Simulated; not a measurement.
## ZrSe2 (1T monolayer): band edges against the vacuum level

How far do hybrids and GW move each band edge of ZrSe2 (1T monolayer) on an absolute scale?

Calculated with an electronic-structure code; density functionals and G0W0, plane waves, PAW, Coulomb interaction cut off across the vacuum.

Report form: the programs' logs are mostly left out.

### 1. Set-up

The cell holds 3 atoms: 1 Zr and 2 Se. Cell: a = 3.711 Å, b = 3.711 Å, c = 29.500 Å, α = 90.0°, β = 90.0°, γ = 120.0°. Vacuum lies along c.

The structure was relaxed with PBEsol-D3(BJ). The runs that relaxed it are not among those shown. The Coulomb interaction is cut off across the vacuum.

### 2. PBEsol, 6×6×1 mesh

The cheap functional maps the bands first; the places of the edges decide which points the dearer methods must see.

This step: DFT, PBEsol, plane waves, PAW; PAW set soft_1.

Contents of input.yaml:

```yaml
crystal:
  lattice:
    - [3.7111983336, 0.0, 0.0]
    - [-1.8555991668, 3.2139920354, 0.0]
    - [0.0, 0.0, 29.5]
  atoms:
    - { symbol: Zr, position: [0.0, 0.0, 0.5] }
    - { symbol: Se, position: [0.3333333333, 0.6666666667, 0.55371567] }
    - { symbol: Se, position: [0.6666666667, 0.3333333333, 0.44628433] }
  periodic: [true, true, false]
kpoints:
  mp_grid: { grid: [6, 6, 1] }
  band_path:
    path:
      - [0, 0, 0]
      - [0.5, 0, 0]
      - [0.3333333333333, 0.3333333333333, 0]
      - [0, 0, 0]
    npoints: 10
hamiltonian:
  xc: pbesol
  pseudopotentials: { kind: paw, paw: { folder: soft_1 }, xc_functional: pbe }
scf:
  occupations: { method: fermi_dirac, width: 0.02 }
  n_extra_bands: 5
output:
  eigenvalues: true
  write_density: true
  write_potential: true
  elf: true
  volumetric_format: npy
```

The run is started by

```bash
$ dft run input.yaml --threads 8 --pin off --max-ram 17510MiB --backend cpu --events-out ev --progress --plain --runs-dir out
```

The job ended after 2.1 s (8 threads of Arm Neoverse V1, shared host; peak memory 0.7 GiB).

Numbers from this step:

| Item | Value |
| --- | --- |
| filled bands | 22 |
| gap | 0.2362 eV |
| valence top at | Γ |
| conduction bottom at | M |
| least direct gap | 1.022 eV |
| cell height | 29.5 Å |
| thickness between outer atoms | 3.169 Å |
| ionisation potential (top face) | 5.456 eV |
| electron affinity (top face) | 5.219 eV |

The gap is indirect, with the least direct gap 0.79 eV higher.

Planar mean of the electrostatic potential energy against height above the sheet's middle:

| height above the sheet's middle (Å) | planar mean of the electrostatic potential energy (eV) |
| --- | --- |
| -5.0 | -0.00134 |
| -4.5 | -0.00618 |
| -4.0 | -0.0274 |
| -3.5 | -0.127 |
| -3.0 | -0.597 |
| -2.5 | -2.83 |
| -2.0 | -6.55 |
| -1.5 | -7.29 |
| -1.0 | -10.1 |
| -0.5 | -14.3 |
| 0.0 | -18.0 |
| 0.5 | -14.3 |
| 1.0 | -10.1 |
| 1.5 | -7.29 |
| 2.0 | -6.55 |
| 2.5 | -2.83 |
| 3.0 | -0.597 |
| 3.5 | -0.127 |
| 4.0 | -0.0274 |
| 4.5 | -0.00618 |
| 5.0 | -0.00134 |

### 3. HSE06, 6×6×1 mesh

HSE06 mixes in a quarter of exact exchange at short range. Exchange couples all pairs of k points, which makes a full band path dear, so levels are read on the mesh and at chosen points.

This step: DFT, HSE06, plane waves, PAW; PAW set soft_1.

Contents of input.yaml:

```yaml
crystal:
  lattice:
    - [3.7111983336, 0.0, 0.0]
    - [-1.8555991668, 3.2139920354, 0.0]
    - [0.0, 0.0, 29.5]
  atoms:
    - { symbol: Zr, position: [0.0, 0.0, 0.5] }
    - { symbol: Se, position: [0.3333333333, 0.6666666667, 0.55371567] }
    - { symbol: Se, position: [0.6666666667, 0.3333333333, 0.44628433] }
  periodic: [true, true, false]
kpoints:
  mp_grid: { grid: [6, 6, 1] }
  band_path:
    path: [[0.0, 0.0, 0.0], [0.5, 0.0, 0.0], [0.3333333333, 0.3333333333, 0.0]]
    npoints: 1
hamiltonian:
  xc: hse06
  pseudopotentials: { kind: paw, paw: { folder: soft_1 } }
scf:
  occupations: { method: fixed }
  n_extra_bands: 5
output:
  eigenvalues: true
```

Run time: 40 s. Hardware: 8 threads; peak memory 5 GiB.

Numbers from this step:

```
gap                             : 0.9343 eV
valence top at                  : Γ
conduction bottom at            : M
least direct gap                : 1.814 eV
cell height                     : 29.5 Å
thickness between outer atoms   : 3.169 Å
ionisation potential (top face) : 5.965 eV
electron affinity (top face)    : 5.031 eV
exact-exchange fraction         : 0.25
```

The gap stands +0.70 eV against PBEsol.

### 4. G0W0@PBEsol, 231 bands, 6×6×1 mesh

G0W0 replaces the xc potential by the self-energy, built once from these orbitals. Only a window of levels is corrected, while the sums run over the empty bands that the input names. This step takes PAW set soft_1 files.

This step: G0W0 on PBEsol, plane waves, PAW; PAW set soft_1.

Contents of input.yaml:

```yaml
crystal:
  lattice:
    - [3.7111983336, 0.0, 0.0]
    - [-1.8555991668, 3.2139920354, 0.0]
    - [0.0, 0.0, 29.5]
  atoms:
    - { symbol: Zr, position: [0.0, 0.0, 0.5] }
    - { symbol: Se, position: [0.3333333333, 0.6666666667, 0.55371567] }
    - { symbol: Se, position: [0.6666666667, 0.3333333333, 0.44628433] }
  periodic: [true, true, false]
kpoints:
  mp_grid: { grid: [6, 6, 1] }
hamiltonian:
  xc: pbesol
  pseudopotentials: { kind: paw, paw: { folder: soft_1 }, xc_functional: pbe }
scf:
  occupations: { method: fixed }
gw:
  n_empty_bands: 209
  ecut_chi: 41
  qp_bands: [v2, c2]
  qp_kpoints: band_edges
  screening: { model: contour_deformation }
```

It took 30 s on 8 threads; peak memory 2 GiB.

Numbers from this step:

| Quantity | Value |
| --- | --- |
| bands summed | 231 |
| plane waves in the screening matrix | 181 |
| G0W0 gap on the mesh | 0.9066 eV |
| k of the valence top | 0, 0, 0 |
| k of the conduction bottom | 0, -0.5, 0 |
| starting gap on the mesh | 0.2360 eV |
| least direct G0W0 gap on the computed points | 1.817 eV |

The gap on the mesh goes from 0.24 eV to 0.91 eV, a correction of +0.67 eV. Between the two edge states, bare exchange in place of the xc potential would open the gap by 6.13 eV, and correlation takes back 5.46 eV.

### 5. G0W0@PBEsol, 540 bands, 6×6×1 mesh

Another rung: the empty bands reach about as high as the screening cutoff, so the two stay in balance.

input.yaml: that of step 4 with these lines changed.

```diff
@@ -17,5 +17,6 @@
   occupations: { method: fixed }
+  convergence: { dr2_threshold: 1.0e-10 }
 gw:
-  n_empty_bands: 209
-  ecut_chi: 41
+  n_empty_bands: 518
+  ecut_chi: 75.0
   qp_bands: [v2, c2]
```

Run time: 2.5 min. Hardware: 8 threads; peak memory 5.3 GiB.

Numbers from this step:

```yaml
bands_summed: 540
plane_waves_in_the_screening_matrix: 539
g0w0_gap_on_the_mesh: 1.005 eV
k_of_the_valence_top: 0, 0, 0
k_of_the_conduction_bottom: 0, -0.5, 0
starting_gap_on_the_mesh: 0.2360 eV
least_direct_g0w0_gap_on_the_computed_points: 1.905 eV
```

Against the run with 6×6×1 mesh, 209 empty bands, screening to 41 eV, PAW set soft_1 files, the gap moves by +0.10 eV.

### 6. Edges on one scale

Energies in eV below the vacuum level of the top face. Times are wall times on 8 threads of Arm Neoverse V1, shared host, good to a factor of about two.

```
                 level   mesh  ionisation potential  electron affinity  difference     time
                PBEsol  6×6×1                  5.46               5.22        0.24    2.1 s
                 HSE06  6×6×1                  5.96               5.03        0.93     40 s
G0W0@PBEsol, 231 bands  6×6×1                  5.42               4.52        0.91     30 s
G0W0@PBEsol, 540 bands  6×6×1                  5.72               4.71        1.00  2.5 min
```

### 7. Summary of results

* PBEsol: IP 5.46 eV, EA 5.22 eV
* HSE06: IP 5.96 eV, EA 5.03 eV
* G0W0@PBEsol, 540 bands (short of the band limit): IP 5.72 eV, EA 4.71 eV
* estimated G0W0 limit: IP 5.94 eV, EA 4.86 eV
* known limits: not at the basis limit; coarse mesh for a sheet; no spin-orbit coupling

What this shows: From 231 to 540 bands the ionisation potential grows by +0.30 eV while the gap changes by +0.10 eV. A line in one over the bands estimates limits of 5.94 eV and 4.86 eV. Against PBEsol, G0W0 at that limit moves the valence edge by −0.48 eV and the conduction edge by +0.36 eV. Absolute G0W0 levels, the valence edge above all, usually converge more slowly with bands than the gap, and all values hold for this one mesh. The mesh in the plane is coarse for a sheet; gap and any exciton binding can still move on denser ones. The many-body steps are scalar-relativistic: spin-orbit coupling is not in them.

[Paths, hosts, dates, memory and timing lines, banners, echoed tables and standing remarks are left out of the program output.]

[Logs are printed without paths, hosts, clocks, repeated set-up lines and the standing remarks that a program may print on its own settings, such as how far it seeks lower states.]

[Runs of the session that timed out or met a known fault of the program may be left out.]

[Cells called generated may have been cut or substituted from an entry of the Crystallography Open Database or the Materials Project.]

[Hosts, paths, dates, database ids (printed as entryN), source tags and the programs' standing remarks are cut or masked in the printed files.]
